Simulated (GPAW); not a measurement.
# Screening of a field by 1T-PbClBr monolayer, part 2 of 2

Aim: the dipole that a field along the normal induces in 1T-PbClBr monolayer.

GPAW 26.7.0; GPAW, PAW setups; layer in a repeated cell with vacuum, relaxation of atoms and in-plane cell (the session's first sound run).

So far. Step 4 (Field on): The dipole is now -0.0867 e Å, against -0.0055 in the run without a field. Step 5 (In a field): The dipole is now -0.0461 e Å, against -0.0055 in the run without a field.

## Step 8: Field on (continued)

The electrostatic potential energy of an electron (without an applied field's), less the Fermi level, planar mean by z:

z (Å), electrostatic potential energy of an electron (without an applied field's), less the Fermi level, planar mean (eV) and a bar from the least value:
```
        0        5.5 ##############################
        1        5.7 ##############################
        2        5.7 ##############################
        3        5.7 ##############################
        4        5.7 ##############################
        5        5.7 ##############################
        6        5.7 ##############################
        7        5.6 ##############################
        8        4.2 ###########################
        9       -7.6 ###
       10       -2.7 #############
       11       -9.3 
       12       -7.3 ####
       13        3.6 ##########################
       14        5.3 #############################
       15        5.3 #############################
       16        5.3 #############################
       17        5.3 #############################
       18        5.3 #############################
       19        5.3 #############################
       20        5.3 #############################
       21        5.4 #############################
```

The dipole is now 0.0351 e Å, against -0.0055 in the run without a field.

## Step 9: In a field

Input file run.py:

```python
import json
import numpy as np
from ase import Atoms
from gpaw import GPAW, PW
from gpaw.external import ConstantElectricField

slab = Atoms(
    ['Br', 'Pb', 'Cl'],
    positions=[
        [2.21544, 1.27909, 9.00000],
        [-0.00000, 0.00000, 10.70191],
        [0.00000, 2.55818, 12.15790]],
    cell=[[4.43089, -0.0, 0.0], [-2.21544, 3.83727, 0.0], [0.0, 0.0, 21.1579]],
    pbc=[True, True, False])

slab.calc = GPAW(mode=PW(400), xc='PBE', kpts={'size': (9, 9, 1), 'gamma': True},
                 occupations={'name': 'fermi-dirac', 'width': 0.05}, nbands='200%',
                 convergence={'density': 1e-05}, maxiter=200,
                 poissonsolver={'dipolelayer': 'xy'},
                 external=ConstantElectricField(0.2, [0, 0, 1]),
                 symmetry={'tolerance': 1e-3}, txt='slab.txt')
result = {}
energy = slab.get_potential_energy()
fermi = slab.calc.get_fermi_level()
v = slab.calc.get_electrostatic_potential().mean((0, 1)) - fermi
n = slab.calc.get_pseudo_density().mean((0, 1))
L = slab.cell[2, 2]
z = np.arange(len(v)) * L / len(v)
low, high = slab.positions[:, 2].min(), slab.positions[:, 2].max()
below, above = np.interp([low - 6.8, high + 6.8], z, v)
slopes = [np.interp(x, z, np.gradient(v, z)) for x in (low - 6.8, high + 6.8)]
eps = np.array([[slab.calc.get_eigenvalues(k, s) for k in range(len(slab.calc.get_ibz_k_points()))]
                for s in range(slab.calc.get_number_of_spins())]) - fermi
top, bottom = eps[eps < 0].max(), eps[eps > 0].min()
dipole = slab.get_dipole_moment()[2]
print(f'energy {energy:.4f} eV, Fermi level {fermi:.4f} eV, dipole {dipole:.5f} e A')
print(f'potential 6.8 A off the faces, from the Fermi level: lower {below:.4f} eV, upper {above:.4f} eV')
print(f'slope of the potential there: lower {slopes[0]:.5f}, upper {slopes[1]:.5f} eV/A')
print(f'nearest levels on the mesh: {top:.4f} and {bottom:.4f} eV')
print('magnetic moment', round(slab.get_magnetic_moment(), 3))
result.update(energy=energy, fermi=fermi, dipole=dipole, below=below, above=above, slopes=slopes, edges=[top, bottom],
              z=z.tolist(), v=v.tolist(), n=n.tolist(), positions=slab.positions.tolist(),
              forces=slab.get_forces(apply_constraint=False).tolist(), moments=slab.get_magnetic_moments().tolist())
json.dump(result, open('result.json', 'w'))
```

Run with:

```sh
> OMP_NUM_THREADS=1 OPENBLAS_NUM_THREADS=1 python run.py
```

Run time: 1.8 min. Hardware: 1 thread of Intel Xeon at 2.80GHz (Skylake/Cascade Lake), shared host; peak memory 0.4 GiB.

The dipole is now 0.0757 e Å, against -0.0055 in the run without a field.

## Step 10: Field on

Changes to run.py since step 9:

```diff
@@ -19,3 +19,3 @@
                  poissonsolver={'dipolelayer': 'xy'},
-                 external=ConstantElectricField(0.2, [0, 0, 1]),
+                 external=ConstantElectricField(0.3, [0, 0, 1]),
                  symmetry={'tolerance': 1e-3}, txt='slab.txt')
```

It took 1.9 min on 1 thread; peak memory 0.4 GiB.

The dipole is now 0.116 e Å, against -0.0055 in the run without a field.

## Step 11: The series

The members are put on one axis.

This step: induced dipole against applied field (GPAW 26.7.0).

Dipole along the normal against field:

| field (V/Å) | dipole along the normal (e·Å) |
| --- | --- |
| -0.200 | -0.0867 |
| -0.100 | -0.0461 |
| -0.050 | -0.0258 |
| 0.000 | -0.00547 |
| 0.050 | 0.0148 |
| 0.100 | 0.0351 |
| 0.200 | 0.0757 |
| 0.300 | 0.116 |

## Step 12: A changed run

One more run, with changed settings.

This step: GPAW, PAW setups; slab in vacuum (GPAW 26.7.0).

Changes to run.py since step 10:

```diff
@@ -4,3 +4,2 @@
 from gpaw import GPAW, PW
-from gpaw.external import ConstantElectricField
 
@@ -17,5 +16,4 @@
                  occupations={'name': 'fermi-dirac', 'width': 0.05}, nbands='200%',
-                 convergence={'density': 1e-05}, maxiter=200,
+                 convergence={'density': 1e-05}, maxiter=3,
                  poissonsolver={'dipolelayer': 'xy'},
-                 external=ConstantElectricField(0.3, [0, 0, 1]),
                  symmetry={'tolerance': 1e-3}, txt='slab.txt')
```

It took 14 s on 1 thread; peak memory 0.25 GiB.

The run stopped without converging, so none of its numbers is a property of the system.

The fault put into the input: too few SCF iterations (maxiter = 3).

## Step 13: Results

| Item | Value |
| --- | --- |
| work function, upper and lower face (Fermi level placed in the gap by the smearing) | 5.342 and 5.284 eV |
| ionisation energy from the upper face (highest filled level on the mesh) | 7.19 eV |
| electron affinity from the upper face (lowest empty Kohn-Sham level on the mesh) | 4.30 eV |
| dipole along the normal | -0.00547 e Å |
| induced dipole per field | 0.406 e Å per V/Å |
| out-of-plane polarisability per area, α/(ε0 A) | 4.32 Å |

The field induces 0.406 e Å per V/Å, a polarisable thickness α/(ε0 A) of 4.32 Å beside 3.16 Å between the outermost nuclei. A perfect conductor would give the distance between its two image planes; a dielectric of thickness t gives t(1 - 1/ε). The two faces differ by 0.058 eV, the step that the slab's dipole makes (e p/(ε0 A) gives 0.058 eV), so the dipole layer is needed. The levels nearest the Fermi level on the mesh lie 2.89 eV apart, so the slab is gapped there: the smearing puts the Fermi level inside the gap, and from either face the ionisation energy is the work function plus 1.8 eV. Both are Kohn-Sham levels on the mesh, and semilocal gaps are too small, so the affinity tends to come out too large and the ionisation energy too small. The induced dipole is linear in the field over this range. The starting lattice was a guess from atomic radii; the relaxation moved it by 27 %. With elements this heavy, spin-orbit coupling can move band edges by tenths of an eV. The layer's cell and atoms come from the relaxation; spin-orbit coupling and temperature are left out.

[Logs are printed without paths, hosts, clocks, repeated set-up lines and the standing remarks that a program may print on its own settings, such as how far it seeks lower states.]

[Hosts, paths, dates, database ids (printed as entryN), source tags and the programs' standing remarks are cut or masked in the printed files.]
